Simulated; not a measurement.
**Band gap of MoSSe/WS2 (heterobilayer) from density functionals to GW**

Aim: the gap of MoSSe/WS2 (heterobilayer) at several levels of theory on one structure, with the time that each takes.

Calculated with an electronic-structure code; density functionals, hybrids and G0W0, plane waves, PAW.

## 1. The starting structure

The cell holds 6 atoms: 1 Mo, 3 S, 1 Se and 1 W. Its edges and angles: a = 3.155 Å, b = 3.155 Å, c = 41.700 Å, α = 90.0°, β = 90.0°, γ = 120.0°. It derives from Mo1S1Se1. Regions: layer 1 (MoSSe), 3 atoms (1 Mo, 1 S and 1 Se); layer 2 (WS2), 3 atoms (1 W and 2 S). Vacuum lies along c.

The structure was relaxed with LDA. The runs that relaxed it are not among those shown. Spin-orbit coupling is left out unless a step names it. The Coulomb interaction is cut off across the vacuum.

The logs state that the PAW files were generated under PBE.

## 2. LDA on the 9×9×1 mesh

Levels along a band path and on the mesh show where this functional puts the band edges.

This step: DFT, LDA, plane waves, PAW; PAW set soft_1.

input.yaml

```yaml
crystal:
  lattice:
    - [3.1550065893, 0.0, 0.0]
    - [-1.5775032947, 2.7323158554, 0.0]
    - [0.0, 0.0, 41.7]
  atoms:
    - { symbol: Mo, position: [0.3333333333, 0.6666666667, 0.4301214285] }
    - { symbol: S, position: [0.6666666667, 0.3333333333, 0.4668163373] }
    - { symbol: Se, position: [0.6666666667, 0.3333333333, 0.3893680195] }
    - { symbol: W, position: [0.0, 0.0, 0.5734614976] }
    - { symbol: S, position: [0.3333333333, 0.6666666667, 0.6106319805] }
    - { symbol: S, position: [0.3333333333, 0.6666666667, 0.5362741724] }
  periodic: [true, true, false]
kpoints:
  mp_grid: { grid: [9, 9, 1] }
  band_path:
    path:
      - [0, 0, 0]
      - [0.5, 0, 0]
      - [0.3333333333333, 0.3333333333333, 0]
      - [0, 0, 0]
    npoints: 10
hamiltonian:
  xc: lda
  pseudopotentials: { kind: paw, paw: { folder: soft_1 }, xc_functional: pbe }
scf:
  occupations: { method: fermi_dirac, width: 0.02 }
  n_extra_bands: 6
output:
  eigenvalues: true
  forces: true
  stress: true
  write_density: true
  write_potential: true
  elf: true
  volumetric_format: npy
```

Started as:

```bash
$ dft run input.yaml --threads 2 --pin off --max-ram 92160MiB --backend cuda --events-out ev --progress --plain --runs-dir out --devices 1 --max-vram 13GiB
```

Numbers of over 12 decimals in the logs are rounded to 6 here.

What it wrote:

```text
scf.n_extra_bands = 6 over 31 filled bands (N_el = 62.0): the run solves 37 bands
GPUs: using 1 of 1 available (devices: 1).
Engine: dft, x86_64-unknown-linux-gnu
Pseudopotentials: kind: paw
Pseudopotential: Mo, paw, valence charge 14, recommended cutoff 420 eV (normal), soft_1/Mo.paw
Pseudopotential: S, paw, valence charge 6, recommended cutoff 420 eV (normal), soft_1/S.paw
Pseudopotential: Se, paw, valence charge 16, recommended cutoff 420 eV (normal), soft_1/Se.paw
Pseudopotential: W, paw, valence charge 14, recommended cutoff 420 eV (normal), soft_1/W.paw
Functional definition: SPW92
  exchange = slater_x
  correlation = pw_c
device memory: the entry about to start is reckoned to put 4.2 GiB on a device that reports 56.9 GiB free (of which the cap on the GPU budget leaves the run 13.0 GiB)
GPU FFT provider: cuFFT
GPU libraries: cuBLAS 13.8.2, cuFFT 12.4.0, cuSOLVER 12.3.4
Crystal: 6 atoms, lattice volume = 359.474 Å³
Basis set: ecut = 420 eV, 6919 PW (Γ)
Bands: 37, of which v1, the nominal top of the filled ones, is band 31 counted from 1 (30 counted from 0)
Symmetry: 6 space group operations
Space group: P3m1 (ITA 156), of the structure as read, at distance tolerance 7.1e-5 Å
k-points: 12 of 81 (time reversal used)
Non-local potential: Mo, projectors of the file, l = 0: 3, l = 1: 2, l = 2: 2, l = 3: 1
Non-local potential: S, projectors of the file, l = 0: 2, l = 1: 2, l = 2: 1
Non-local potential: Se, projectors of the file, l = 0: 2, l = 1: 2, l = 2: 3, l = 3: 1
Non-local potential: W, projectors of the file, l = 0: 3, l = 1: 2, l = 2: 2, l = 3: 1
PAW form: soft (Blöchl's): semilocal exchange-correlation on the pseudo side does not see the compensation charge
PAW frozen core: Mo, regenerated for the run's functional, and the local potential with it (the file was generated under x = pbe(κ = 0.804, μ = 0.219515), c = pbe(β = 0.066725))
PAW frozen core: S, regenerated for the run's functional, and the local potential with it (the file was generated under x = pbe(κ = 0.804, μ = 0.219515), c = pbe(β = 0.066725))
PAW frozen core: Se, regenerated for the run's functional, and the local potential with it (the file was generated under x = pbe(κ = 0.804, μ = 0.219515), c = pbe(β = 0.066725))
PAW frozen core: W, regenerated for the run's functional, and the local potential with it (the file was generated under x = pbe(κ = 0.804, μ = 0.219515), c = pbe(β = 0.066725))
PAW one-centre angular grid: Mo, 590 points (default); XC on 64 Gauss nodes
PAW one-centre angular grid: S, 110 points (default); XC on 64 Gauss nodes
PAW one-centre angular grid: Se, 590 points (default); XC on 64 Gauss nodes
PAW one-centre angular grid: W, 590 points (default); XC on 64 Gauss nodes
Initial wavefunctions: pseudopotential atomic-orbital guess
GPU buffer pool allocated for 165888 grid points (all kernels)
GPU transforms: local potential and band sums: pruned to the plane-wave sphere, on 24×24×288
Functional: x = slater, c = lda
SCF iter   1: F=—  HF=-22972.307414 eV  |F-HF|=—  |Δ(HF+E_count)|=         —  Δρ=3.47e-2  dr2=6.03e0  ethr=3.10e-3  ⟨swp⟩=17.9  Hψ=3509  notcnv=0
preconditioner: auto → Resta (q_TF=auto, 2.036 Å⁻¹)  ε∞=2.9  [insulator: Δε(μ)=0.844 eV  Ē_g=8.617 eV  σ=0.020 eV  W_gap=1.00  n_scr=26 (ndim 8)  ℏωp=11.8 eV  f_vac=0.687  D(μ)=0.00/eV (n_scr^D=0)  ε∞_Penn≈2.9  vacuum switching on, ρ_ref=5.4e-3 e/Å³]
SCF iter   2: F=—  HF=-22971.197513 eV  |F-HF|=—  |Δ(HF+E_count)|=    1.11e0  Δρ=1.88e-2  dr2=4.17e0  ethr=3.10e-3  ⟨swp⟩=4.8  Hψ=1220  notcnv=0  defer=20
preconditioner: auto → LDOS  [metal: Δε(μ)=0.124 eV  Ē_g=7.954 eV  σ=0.020 eV  W_gap=0.50  n_scr=26 (ndim 8)  ℏωp=11.8 eV  f_vac=0.687  D(μ)=0.62/eV (n_scr^D=6)  β→1.0]
SCF iter   3: F=—  HF=-22970.816178 eV  |F-HF|=—  |Δ(HF+E_count)|=   3.81e-1  Δρ=8.64e-3  dr2=1.03e0  ethr=3.10e-3  ⟨swp⟩=5.2  Hψ=1100  notcnv=0  defer=18
SCF iter   4: F=—  HF=-22970.675281 eV  |F-HF|=—  |Δ(HF+E_count)|=   1.41e-1  Δρ=4.84e-3  dr2=3.59e-1  ethr=1.67e-3  ⟨swp⟩=4.1  Hψ=864  notcnv=0  defer=17
SCF iter   5: F=—  HF=-22970.646775 eV  |F-HF|=—  |Δ(HF+E_count)|=   2.85e-2  Δρ=2.30e-3  dr2=1.72e-1  ethr=5.80e-4  ⟨swp⟩=4.8  Hψ=933  notcnv=0  defer=16
SCF iter   6: F=—  HF=-22970.638787 eV  |F-HF|=—  |Δ(HF+E_count)|=   7.99e-3  Δρ=2.08e-3  dr2=5.19e-2  ethr=2.77e-4  ⟨swp⟩=4.3  Hψ=729  notcnv=0  defer=16
SCF iter   7: F=—  HF=-22970.632792 eV  |F-HF|=—  |Δ(HF+E_count)|=   6.00e-3  Δρ=9.99e-4  dr2=1.20e-2  ethr=8.37e-5  ⟨swp⟩=2.9  Hψ=689  notcnv=0  defer=16
SCF iter   8: F=—  HF=-22970.631609 eV  |F-HF|=—  |Δ(HF+E_count)|=   1.18e-3  Δρ=3.80e-4  dr2=2.75e-3  ethr=1.94e-5  ⟨swp⟩=3.8  Hψ=866  notcnv=0  defer=16
SCF iter   9: F=—  HF=-22970.631405 eV  |F-HF|=—  |Δ(HF+E_count)|=   2.04e-4  Δρ=1.65e-4  dr2=6.02e-5  ethr=4.44e-6  ⟨swp⟩=2.8  Hψ=732  notcnv=0  defer=16
SCF iter  10: F=—  HF=-22970.631592 eV  |F-HF|=—  |Δ(HF+E_count)|=   1.87e-4  Δρ=7.70e-5  dr2=2.60e-5  ethr=9.70e-8  ⟨swp⟩=3.9  Hψ=1077  notcnv=0  defer=16
SCF iter  11: F=—  HF=-22970.631598 eV  |F-HF|=—  |Δ(HF+E_count)|=   5.78e-6  Δρ=2.73e-5  dr2=5.90e-6  ethr=4.20e-8  ⟨swp⟩=2.8  Hψ=741  notcnv=0  defer=16
SCF iter  12: F=—  HF=-22970.631599 eV  |F-HF|=—  |Δ(HF+E_count)|=   1.05e-6  Δρ=6.95e-6  dr2=1.87e-7  ethr=9.52e-9  ⟨swp⟩=2.9  Hψ=774  notcnv=0  defer=16
SCF iter  13: F=-22970.631599 eV  HF=-22970.631599 eV  |F-HF|=5.91e-8  |Δ(HF+E_count)|=   2.37e-7  Δρ=3.57e-6  dr2=1.00e-7  ethr=1.61e-10  ⟨swp⟩=30.2  Hψ=5959  notcnv=0
SCF 1 converged in 13 iterations: F = -22970.631599 eV  dr2 = 1.00e-7
[...]
device memory: the entry about to start is reckoned to put 2.8 GiB on a device that reports 57.3 GiB free (of which the cap on the GPU budget leaves the run 13.0 GiB)
NSCF: frozen V_eff on 31 k-points
WARN: The output density's exchange-correlation potential varies sharply where the density is thin. Do not read a vacuum level from v_tot or v_xc, or from such a field of the output density. On a cell that repeats whose density bears no net charge and no dipole along the vacuum's axis use v_es (v_loc + v_h of the components); under efield.dipole_correction with no amplitude use v_es + v_field, which holds any externa [...]
SCF converged after 13 iterations
Free energy (F): -22970.631599 eV
Harris-Foulkes:  -22970.631599 eV  (|F-HF|=5.91e-8)
Internal energy: -22970.631599 eV  (E = F + TS)
E sigma→0 (E₀):  -22970.631599 eV
Fermi energy:    -4.624145 eV
--- Per-component energies (eV) ---
  E_band       = -1726.651442
  E_kinetic    = 1281.255177
  E_local      = -268238.534892  (includes V_loc(G=0)·N_el)
  E_nonlocal   = -109.341319
  E_hartree    = 133344.942692
  E_xc         = -793.557816
  E_vxc        = -794.325347  (∫ρ·V_xc dr)
  E_paw        = -15200.971367  (= ΣΔE_a)
  E_vpaw       = -555.554859  (= ΣTr[D̂ρ^β])
  E_aug_tail   = -0.000172  (compensation charges beyond the density's cutoff)
  E_ewald      = 126742.143080
  E_core_change = 3.433018  (= ΣΔE_core)
  E_smearing   = -0.000000  (= −TS)
  E_closure    = 0.000000  (closes the sum)
  Σ components = -22970.631599   (vs F -22970.631599, Δ=0.00e0)
--- Forces (eV/Å), atoms counted from 1 ---
  atom   1  Mo     0.00000000    -0.00000000     0.00342711
  atom   2  S     -0.00000000     0.00000000    -0.00107445
  atom   3  Se     0.00000000     0.00000000    -0.00258035
  atom   4  W      0.00000000    -0.00000000     0.00028433
  atom   5  S      0.00000000     0.00000000     0.00110618
  atom   6  S      0.00000000     0.00000000    -0.00100594
  max |Σ_I F_I| component: 1.57e-4 eV/Å
--- 2D stress c σ (N/m, compression-positive) ---
        0.003842       0.000000       0.000000
        0.000000       0.003842       0.000000
        0.000000       0.000000       0.000000
  P = ½ c Tr σ = 0.0038 N/m
--- Band table (eV; the first three rows and the last of 12) ---
  k-point 0: bands = [... 27 lower, -6.9652, -6.9652, -6.1172, -5.0730, -2.8376, -2.8376, -2.6204, -2.6204, ... 2 higher]
  k-point 1: bands = [... 27 lower, -7.0065, -6.8615, -6.1220, -5.3797, -3.1884, -3.0328, -2.8130, -2.7961, ... 2 higher]
  k-point 2: bands = [... 27 lower, -7.2961, -7.0095, -6.4792, -6.2099, -3.9102, -3.2521, -3.2483, -2.8952, ... 2 higher]
  k-point 11: bands = [... 27 lower, -8.1278, -7.8548, -5.8769, -5.5954, -4.0177, -3.7533, -3.1438, -2.5398, ... 2 higher]
```

Elapsed: 7.7 s, on 1 × NVIDIA H100 80GB HBM3 (shared by 6 runs) with 2 threads of AMD EPYC 7R13 (Zen 3), shared host; peak memory 1.1 GiB.

This step gave:

```
filled bands                    : 31
gap                             : 0.8764 eV
valence top at                  : Γ
conduction bottom at            : k = (0.167, 0.167, 0.000)
least direct gap                : 1.578 eV
cell height                     : 41.7 Å
thickness between outer atoms   : 9.227 Å
ionisation potential (top face) : 5.463 eV
electron affinity (top face)    : 4.587 eV
```

Over mesh and path the gap is 0.876 eV, from k = Γ to k = (0.167, 0.167, 0.000). The least direct gap found is 1.578 eV, at k = (0.333, 0.333, 0.000). On the 9×9×1 mesh alone the same run gives 0.947 eV, so that mesh misses an edge of LDA: 0.947 − 0.876 = +0.071 eV. The program's warnings for this run: xc potential rough in thin density.

## 3. LDA+SOC on the 9×9×1 mesh

This run has two-component orbitals with spin-orbit coupling.

This step: DFT, LDA with spin-orbit coupling, plane waves, PAW; PAW set soft_1.

input.yaml, as its differences from that of step 2:

```diff
@@ -17,13 +17,16 @@
     path:
-      - [0, 0, 0]
-      - [0.5, 0, 0]
-      - [0.3333333333333, 0.3333333333333, 0]
-      - [0, 0, 0]
-    npoints: 10
+      - [0.0, 0.0, 0.0]
+      - [0.5, 0.0, 0.0]
+      - [0.3333333333, 0.3333333333, 0.0]
+      - [0.1666666667, 0.1666666667, 0.0]
+    npoints: 1
 hamiltonian:
   xc: lda
-  pseudopotentials: { kind: paw, paw: { folder: soft_1 }, xc_functional: pbe }
+  pseudopotentials: { kind: paw_fr, paw: { folder: soft_1 }, xc_functional: pbe }
 scf:
   occupations: { method: fermi_dirac, width: 0.02 }
-  n_extra_bands: 6
+  n_extra_bands: 12
+magnetization:
+  noncollinear: true
+  spin_orbit: true
 output:
@@ -32,5 +35 @@
   stress: true
-  write_density: true
-  write_potential: true
-  elf: true
-  volumetric_format: npy
```

What it wrote:

```text
[...]
GPUs: using 1 of 1 available (devices: 1).
[...]
non-collinear run that drives no moment, with spin-orbit: no starting moment large enough to seed its density (crystal.atoms[].spin), no starting occupations that ask for one, no magnetisation constraint and no magnetic field, so the semilocal B_xc is pinned to zero
[...]
GPU FFT provider: cuFFT
GPU libraries: cuBLAS 13.8.2, cuFFT 12.4.0, cuSOLVER 12.3.4
Crystal: 6 atoms, lattice volume = 359.474 Å³
Basis set: ecut = 420 eV, 6919 PW (Γ)
Bands: 74, of which v1, the nominal top of the filled ones, is band 62 counted from 1 (61 counted from 0)
Symmetry: 6 space group operations + 6 with time reversal
[...]
k-points: 12 of 81 (time reversal used)
Projection manifold: j_resolved (fully-relativistic pseudo-atomic orbitals)
[...]
atom   2  S     -0.00000000     0.00000000     0.00011203
  atom   3  Se    -0.00000000     0.00000000    -0.00754934
  atom   4  W      0.00000000    -0.00000000    -0.00008846
  atom   5  S     -0.00000000     0.00000000     0.00170426
  atom   6  S      0.00000000     0.00000000    -0.00124389
  max |Σ_I F_I| component: 1.75e-4 eV/Å
--- 2D stress c σ (N/m, compression-positive) ---
       -0.013918       0.000000       0.000000
        0.000000      -0.013918       0.000000
        0.000000       0.000000       0.000000
  P = ½ c Tr σ = -0.0139 N/m
--- Band table (eV; the first three rows and the last of 12) ---
  k-point 0: bands = [... 58 lower, -6.0948, -6.0948, -5.0581, -5.0581, -2.8860, -2.8860, -2.8010, -2.8010, ... 8 higher]
  k-point 1: bands = [... 58 lower, -6.1302, -6.0841, -5.3704, -5.3628, -3.2091, -3.1967, -3.0471, -3.0359, ... 8 higher]
  k-point 2: bands = [... 58 lower, -6.4837, -6.4572, -6.1972, -6.1869, -3.9252, -3.8908, -3.3049, -3.2932, ... 8 higher]
  k-point 11: bands = [... 58 lower, -5.9555, -5.7977, -5.7902, -5.3710, -4.0247, -4.0115, -3.7851, -3.7546, ... 8 higher]
[key lines of the parts left out:]
SCF converged after 14 iterations
Magnetization: |M| = 0.0000 μB,  M = (+0.0000, +0.0000, +0.0000) μB
Free energy (F): -22995.564769 eV
Fermi energy:    -4.617785 eV
```

Wall time 12 s (1 × NVIDIA H100 80GB HBM3 (shared by 6 runs) with 2 threads); peak memory 1.2 GiB; 16 s of CPU time.

This step gave:

* gap: 0.8556 eV
* valence top at: Γ
* conduction bottom at: k = (0.167, 0.167, 0.000)
* least direct gap: 1.346 eV
* cell height: 41.7 Å
* thickness between outer atoms: 9.227 Å
* ionisation potential (top face): 5.450 eV
* electron affinity (top face): 4.594 eV

Over mesh and listed points the gap is 0.856 eV, from k = Γ to k = (0.167, 0.167, 0.000). The least direct gap found is 1.346 eV, at k = (0.333, 0.333, 0.000). On the 9×9×1 mesh alone the same run gives 0.921 eV, so that mesh misses an edge of LDA+SOC: 0.921 − 0.856 = +0.065 eV. LDA+SOC against LDA: 0.856 − 0.876 = −0.020 eV, with the same mesh, set of files (read in its fully relativistic form for the spin-orbit run) and cutoff, and both edges at the same k points. The spin-orbit run sees mesh and listed points alone, so its gap is an upper bound: the coupling can move an edge off these points, the more so as this crystal has no centre of inversion, and the change over the zone, its sign included where it is small, is not known.

## 4. HSE06 on the 9×9×1 mesh

HSE06 mixes in a quarter of exact exchange at short range.

This step: DFT, HSE06, plane waves, PAW; PAW set soft_1.

input.yaml, the sections that differ from step 3:

```yaml
hamiltonian:
  xc: hse06
  pseudopotentials: { kind: paw, paw: { folder: soft_1 } }
scf:
  occupations: { method: fixed }
  n_extra_bands: 6
output:
  eigenvalues: true
  write_density: true
  write_potential: true
  elf: true
  volumetric_format: npy
# crystal, kpoints: as in step 3
# magnetization: removed
```

What it wrote:

```text
[...]
GPUs: using 1 of 1 available (devices: 1).
[...]
davidson cushion auto → on  (no smearing: the cushion is to keep the highest requested band from converging to the state above it; pin scf.eigensolver.cushion to override)
[...]
GPU FFT provider: cuFFT
GPU libraries: cuBLAS 13.8.2, cuFFT 12.4.0, cuSOLVER 12.3.4
Crystal: 6 atoms, lattice volume = 359.474 Å³
Basis set: ecut = 420 eV, 6919 PW (Γ)
[...]
k-point 0: bands = [... 27 lower, -7.2773, -7.2773, -6.3317, -5.2235, -2.2840, -2.2840, -2.0101, -2.0101, ... 2 higher]
  k-point 1: bands = [... 27 lower, -7.4114, -7.2330, -6.3667, -5.5638, -2.6539, -2.4741, -2.2834, -2.2131, ... 2 higher]
  k-point 2: bands = [... 27 lower, -7.7062, -7.4595, -6.7890, -6.4627, -3.4362, -2.7745, -2.6991, -2.3635, ... 2 higher]
  k-point 11: bands = [... 27 lower, -8.7110, -8.4626, -6.0321, -5.7029, -3.6658, -3.3574, -2.5464, -1.8887, ... 2 higher]
  the weakly bound empty levels are not read free of the cell's end (exact_exchange)
[key lines of the parts left out:]
Free energy (F): -23527.914452 eV
Fermi energy:    -5.223499 eV
```

Wall time 64 s (1 × NVIDIA H100 80GB HBM3 (shared by 6 runs) with 2 threads); peak memory 2.1 GiB.

Numbers from this step:

- gap: 1.459 eV
- valence top at: Γ
- conduction bottom at: k = (0.167, 0.167, 0.000)
- least direct gap: 2.037 eV
- ionisation potential (top face): 5.647 eV
- electron affinity (top face): 4.187 eV
- exact-exchange fraction: 0.25

Over mesh and listed points the gap is 1.459 eV, from k = Γ to k = (0.167, 0.167, 0.000). The least direct gap found is 2.037 eV, at k = (0.333, 0.333, 0.000). On the 9×9×1 mesh alone the same run gives 1.535 eV, so that mesh misses an edge of HSE06: 1.535 − 1.459 = +0.076 eV. HSE06 against LDA: 1.459 − 0.876 = +0.583 eV, with the same mesh, files and cutoff, and both edges at the same k points. The program's warnings for this run: metallic iterate; xc potential rough in thin density.

(Continued in part 2 of 2.)

[Paths, hosts, dates, memory and timing lines, banners, echoed tables and standing remarks are left out of the program output.]

[Logs are printed without paths, hosts, clocks, repeated set-up lines and the standing remarks that a program may print on its own settings, such as how far it seeks lower states.]

[Runs of the session that timed out or met a known fault of the program may be left out.]

[Cells called generated may have been cut or substituted from an entry of the Crystallography Open Database or the Materials Project.]

[Hosts, paths, dates, database ids (printed as entryN), source tags and the programs' standing remarks are cut or masked in the printed files.]
